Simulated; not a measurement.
# CaMgZnAs2 (built on the sites of a database entry of CaZn2As2): phonon inputs changed, part 2 of 3

Aim: a phonon run on CaMgZnAs2 (built on the sites of a database entry of CaZn2As2) at the usual settings, then tests of other inputs against it.

DFT PBE, scalar-relativistic, plane waves, norm-conserving pseudopotentials.

So far. Step 2 (Modes at Γ): Before it was imposed, the acoustic sum rule was missed by 0.019 eV/Å² and the charge sum rule by 0.018 e. Small misses are needed for a sound result but don't prove that mesh and cutoff are converged. The lowest optical mode is real, 91.2 cm⁻¹.

The structure was built from a prototype and need not be the compound's stable phase.

**3. Phonons on a q mesh**

The mesh has a single point along some directions, so zone-edge points there are not solved. Linear response on a 2×2×1 q mesh gives force constants as far as a supercell of that size would, and the tensors from the zone-centre run are typed in so that the long-range dipole term is interpolated apart.

Contents of input.yaml:

```yaml
crystal:
  lattice:
    - [4.2759081808, -2.906e-06, 0.0]
    - [-2.1379515737, 3.7030465618, 0.0]
    - [0.0, 0.0, 7.0871332343]
  atoms:
    - { symbol: Ca, position: [0.0, 0.0, 0.0011384031] }
    - { symbol: Mg, position: [0.3333333333, 0.6666666667, 0.6275846746] }
    - { symbol: Zn, position: [0.6666666667, 0.3333333333, 0.3702026875] }
    - { symbol: As, position: [0.3333333333, 0.6666666667, 0.2523437709] }
    - { symbol: As, position: [0.6666666667, 0.3333333333, 0.7487304639] }
kpoints:
  mp_grid: { grid: [6, 6, 4] }
hamiltonian:
  xc: pbe
  pseudopotentials: { kind: nc }
scf:
  occupations: { method: fixed }
output:
  eigenvalues: true
phonons:
  method: dfpt
  qmesh: [2, 2, 1]
  temperatures: { t_max: 1000, t_step: 50 }
  qpath:
    path:
      - [[0.0, 0.0, 0.0], [0.5, 0.0, 0.0], [0.33333333, 0.33333333, 0.0], [0.0, 0.0, 0.0], [0.0, 0.0, 0.5], [0.5, 0.0, 0.5], [0.33333333, 0.33333333, 0.5], [0.0, 0.0, 0.5]]
      - [[0.5, 0.0, 0.5], [0.5, 0.0, 0.0]]
      - [[0.33333333, 0.33333333, 0.5], [0.33333333, 0.33333333, 0.0]]
    npoints: 10
  non_analytic_term:
    high_frequency_dielectric_tensor: [[11.4113, 0.0, 0.0], [0.0, 11.4113, 0.0], [0.0, 0.0, 11.0277]]
    born_effective_charges:
      - { species: Ca, tensor: [[2.3734, 0.0, 0.0], [0.0, 2.3734, 0.0], [0.0, 0.0, 3.1508]] }
      - { species: Mg, tensor: [[1.7892, 0.0, 0.0], [0.0, 1.7892, 0.0], [0.0, 0.0, 1.4932]] }
      - { species: Zn, tensor: [[2.0792, 0.0, 0.0], [0.0, 2.0792, 0.0], [0.0, 0.0, 1.7398]] }
      - { species: As, tensor: [[-3.3894, 0.0, 0.0], [0.0, -3.3894, 0.0], [0.0, 0.0, -2.9817]] }
      - { species: As, tensor: [[-2.8524, 0.0, 0.0], [0.0, -2.8524, 0.0], [0.0, 0.0, -3.4021]] }
    source: "zone-centre run at this cell"
```

Started as:

```console
> dft run input.yaml --threads 8 --pin off --max-ram 14336MiB --backend cpu --events-out ev --progress --plain --runs-dir out
```

Numbers of over 12 decimals in the logs are rounded to 6 here.

Output:

```text
Warning: phonons: the dynamical matrix that this run interpolates holds no multipole term above the dipole-dipole one, and a site of this crystal is no centre of inversion, so its interpolated transverse optical and acoustic branches and sound speeds can stay off near Gamma, and the density of states and the thermodynamics with them. What a run solves at a wave vector of phonons.qpoints, Gamma apart, where the deck admits one, is free of this, and under fd what a larger phonons.supercell samples
[...]
Crystal: 5 atoms, lattice volume = 112.217 Å³
Basis set: ecut = 1142.878222 eV, 9849 PW (Γ), exchange–correlation on 96×96×160 points (8 copies of the dense FFT grid, shifted against one another)
Bands: 42, of which v1, the nominal top of the filled ones, is band 35 counted from 1 (34 counted from 0)
Symmetry: 6 space group operations
k-points: 24 of 144 (time reversal used)
[...]
SCF iter   1: F=—  HF=-14135.419852 eV  |F-HF|=—  |Δ(HF+E_count)|=         —  Δρ=5.59e-2  dr2=7.00e0  ethr=3.10e-3  ⟨swp⟩=9.2  Hψ=4806  notcnv=0  defer=105
[...]
SCF iter  13: F=-14133.696508 eV  HF=-14133.696508 eV  |F-HF|=3.64e-12  |Δ(HF+E_count)|=  2.91e-11  Δρ=6.02e-8  dr2=3.97e-12  ethr=1.00e-12  ⟨swp⟩=22.2  Hψ=8314  notcnv=0
SCF 1 converged in 13 iterations: F = -14133.696508 eV  dr2 = 3.97e-12
NSCF: frozen V_eff on 24 k-points
[...]
DFPT response loops at q = (0, 0, 0) (fractional): preconditioner auto → Resta (q_TF=auto, 2.522 Å⁻¹)  ε∞=9.6 (no band partly filled); β = 1.00, the filter's whole step (`scf.mixing.beta` (0.50) is not read by the response loops at its default; to damp them type it under 1.00, their step now; it binds the ground state too); Broyden in place of MSR1
[...]
SCF converged after 13 iterations
Free energy (F): -14133.696508 eV
[...]
Internal energy: -14133.696508 eV  (E = F + TS)
E sigma→0 (E₀):  -14133.696508 eV
Fermi energy:    8.673063 eV
[...]
--- Band table (eV; the first three rows and the last of 24) ---
  k-point 0: bands = [... 31 lower, 7.5020, 8.6414, 8.6731, 8.6731, 9.3191, 10.6284, 11.2778, 11.6304, ... 3 higher]
  k-point 1: bands = [... 31 lower, 7.6262, 7.6262, 8.4405, 8.4405, 9.7280, 11.0750, 11.6018, 11.6018, ... 3 higher]
  k-point 2: bands = [... 31 lower, 7.8963, 7.8963, 8.0748, 8.0748, 9.8318, 11.1682, 11.5308, 11.5308, ... 3 higher]
  k-point 23: bands = [... 31 lower, 5.4203, 6.0161, 7.2052, 7.2484, 10.5968, 11.2685, 12.4452, 12.7224, ... 3 higher]
--- Phonons (Γ-DFPT): 10 representative perturbations + reference (Σ response iterations 31) ---
  ASR residual: 1.848e-2 → 0.000e0 eV/Å²; symmetrization residual: 5.835e-5 eV/Å²
  ASR residual per site (eV/Å²): 4.46e-5 1.85e-2 7.32e-5 1.16e-4 1.44e-4
[...]
--- Phonons (arbitrary-q DFPT): 2 irreducible q on the 2×2×1 mesh ---
  q = [0.0000, 0.0000, 0.0000] (star 1, of the zone-centre solve; hermiticity 1.76e-5, symmetrization 3.68e-6): -0.00 -0.00 0.00 91.24 91.24 134.75 139.90 139.90 162.85 166.85 166.85 186.96 275.00 275.00 282.74
  q = [0.0000, -0.5000, 0.0000] (star 3, 15 solved perturbations in 995 linear systems a pass and spin channel, the states on 76 of 144 k-point pairs; hermiticity 4.85e-5, symmetrization 2.36e-5, the responses' own estimated error 1.4e-4 eV/Å²): 71.67 89.57 98.91 107.41 120.79 130.64 138.06 139.30 165.20 175.20 178.33 194.84 268.43 270.96 290.24
  sum rule: each row above includes the acoustic sum rule's correction from the zone centre's row sums; it moved no ω² by more than (14.38 cm⁻¹)²
  mesh force constants: q→R imaginary residual 1.14e-17; ASR residual 1.848e-2 → 0.000e0 eV/Å²; symmetrization residual 2.665e-15 eV/Å²
  interpolated dispersion: 94 rows × 15 modes
  density of states and harmonic sums: on the 18×18×9 q-mesh, interpolated from the force constants of a 2×2×1 supercell (with the dipole–dipole term of supplied tensors)
  largest difference from the sums on the solved wave vectors: F 1.60e-1 eV, S 2.25e-4 and C_V 6.45e-5 eV/K
  zero-point energy: 0.149302 eV/cell   skipped modes (ω ≤ 0): 3   left out of the sums: 6.86e-5 of the cell's modes: C_V's classical limit lies that fraction below 3 k_B per atom; for a crystal, a wire or a layer, F and S can be off by more, and a phonons.interpolated_qmesh denser along its periods is the remedy for the sampling
```

The job ended after 12 min (8 threads of Arm Neoverse N1, shared host; peak memory 3.9 GiB).

Numbers from this step:

```yaml
sum_rule_residual_before_enforcement: 0.01848 eV/Å²
lowest_mode_on_the_q_mesh_acoustic_modes_at_gamma_apart: 71.67 cm⁻¹
highest_frequency_at_a_solved_wavevector_no_lo_to_term_at_gamma: 290.2 cm⁻¹
```

Frequencies (cm⁻¹) solved at each irreducible wavevector; negative means imaginary. Frequencies by wavevector, by row:

| q in reciprocal lattice units | star | mode 1 | mode 2 | mode 3 | mode 4 | mode 13 | mode 14 | mode 15 |
| --- | --- | --- | --- | --- | --- | --- | --- | --- |
| 0 0 0 | 1 | 0 | 0 | 0 | 91.2 | 275 | 275 | 282.7 |
| 0 -0.5 0 | 3 | 71.7 | 89.6 | 98.9 | 107.4 | 268.4 | 271 | 290.2 |

Symmetry leaves 2 wavevectors to solve. The lowest mode among them, the acoustic zeros apart, lies at q = (0, -0.5, 0) and is real, 71.7 cm⁻¹.

**4. Test: three SCF iterations**

The change under test: three SCF iterations. The ground state may not be reached. Against the base run the input also has no typed dielectric and Born tensors and no q mesh.

input.yaml, the sections that differ from step 3:

```yaml
scf:
  occupations: { method: fixed }
  max_iter: 3
phonons:
  method: dfpt
# crystal, kpoints, hamiltonian, output: as in step 3
```

Output:

```text
Engine: dft, aarch64-unknown-linux-gnu
Pseudopotentials: kind: nc
Pseudopotential: Ca, nc, valence charge 10, recommended cutoff 925.187132 eV (normal), Ca.nc.paw (PseudoDojo's, or run here from an input of PseudoDojo's: the run reads no file of this project's for it)
Pseudopotential: Mg, nc, valence charge 10, recommended cutoff 1142.878222 eV (normal), Mg.nc.paw
Pseudopotential: Zn, nc, valence charge 20, recommended cutoff 1142.878222 eV (normal), Zn.nc.paw
Pseudopotential: As, nc, valence charge 15, recommended cutoff 1142.878222 eV (normal), As.nc.paw
Functional definition: PBE
  parameter kappa = 0.804
  parameter beta = 0.066725
  exchange = pbe_x(kappa = kappa, mu = beta*pi^2/3)
  correlation = pbe_c(beta = beta)
Crystal: 5 atoms, lattice volume = 112.217 Å³
Basis set: ecut = 1142.878222 eV, 9849 PW (Γ), exchange–correlation on 96×96×160 points (8 copies of the dense FFT grid, shifted against one another)
Bands: 42, of which v1, the nominal top of the filled ones, is band 35 counted from 1 (34 counted from 0)
Symmetry: 6 space group operations
k-points: 47 of 144 (irreducible under 2 space group operations, time reversal used)
Non-local potential: Ca, projectors of the file, l = 0: 2, l = 1: 2, l = 2: 2
Non-local potential: Mg, projectors of the file, l = 0: 2, l = 1: 2
Non-local potential: Zn, projectors of the file, l = 0: 2, l = 1: 2, l = 2: 2, l = 3: 1
Non-local potential: As, projectors of the file, l = 0: 2, l = 1: 2, l = 2: 2
Initial density: superposition of atomic densities (chi_scale 0.1, normalization cell, long waves kept (reshape's long-wave potential 0.04 eV rms))
Initial wavefunctions: pseudopotential atomic-orbital guess
Functional: x = pbe(κ = 0.804, μ = 0.219515), c = pbe(β = 0.066725)
SCF iter   1: F=—  HF=-14135.428474 eV  |F-HF|=—  |Δ(HF+E_count)|=         —  Δρ=5.66e-2  dr2=7.15e0  ethr=3.10e-3  ⟨swp⟩=16.7  Hψ=26760  notcnv=0
preconditioner: auto → Resta (q_TF=auto, 2.522 Å⁻¹)  ε∞=6.9  [insulator: Δε(μ)=0.149 eV  Ē_g=7.381 eV  n_scr=34 (ndim 8)  ℏωp=17.9 eV  f_vac=0.007  ε∞_Penn≈6.9]
SCF iter   2: F=—  HF=-14133.903774 eV  |F-HF|=—  |Δ(HF+E_count)|=    1.52e0  Δρ=2.32e-2  dr2=8.24e-1  ethr=3.10e-3  ⟨swp⟩=12.0  Hψ=16488  notcnv=0
SCF iter   3: F=—  HF=-14133.703475 eV  |F-HF|=—  |Δ(HF+E_count)|=   2.00e-1  Δρ=8.02e-3  dr2=9.27e-2  ethr=1.18e-3  ⟨swp⟩=10.5  Hψ=15260  notcnv=0
Error: did not converge after 3 iterations: dr2 = 9.27e-2 (threshold 1.00e-10), under the density mixer `msr1`, which `scf.mixing.algorithm: auto` chose by the deck's other keys (type `scf.mixing.algorithm: msr1` to keep it); at k-index 0, counted from 0 in this SCF's own list of k-points, the highest band that the last eigensolve's fill by count filled, 8.626056 eV, and the lowest that it left empty, 9.334978 eV, la [...]
```

The job ended after 22 s (8 threads; peak memory 1.3 GiB).

The run stopped without converging, so none of its numbers is a property of the system.

The program's message: “did not converge after 3 iterations: dr2 = 9.27e-2 (threshold 1.00e-10), under the density mixer `msr1`, which `scf.mixing.algorithm: auto` chose by the deck's other keys (type `scf.mixing.algorithm: …”

The fault put into the input: too few SCF iterations.

[end of part 2 of 3]

[Logs are printed without paths, hosts, clocks, repeated set-up lines and the standing remarks that a program may print on its own settings, such as how far it seeks lower states.]

[Hosts, paths, dates, database ids (printed as entryN), source tags and the programs' standing remarks are cut or masked in the printed files.]
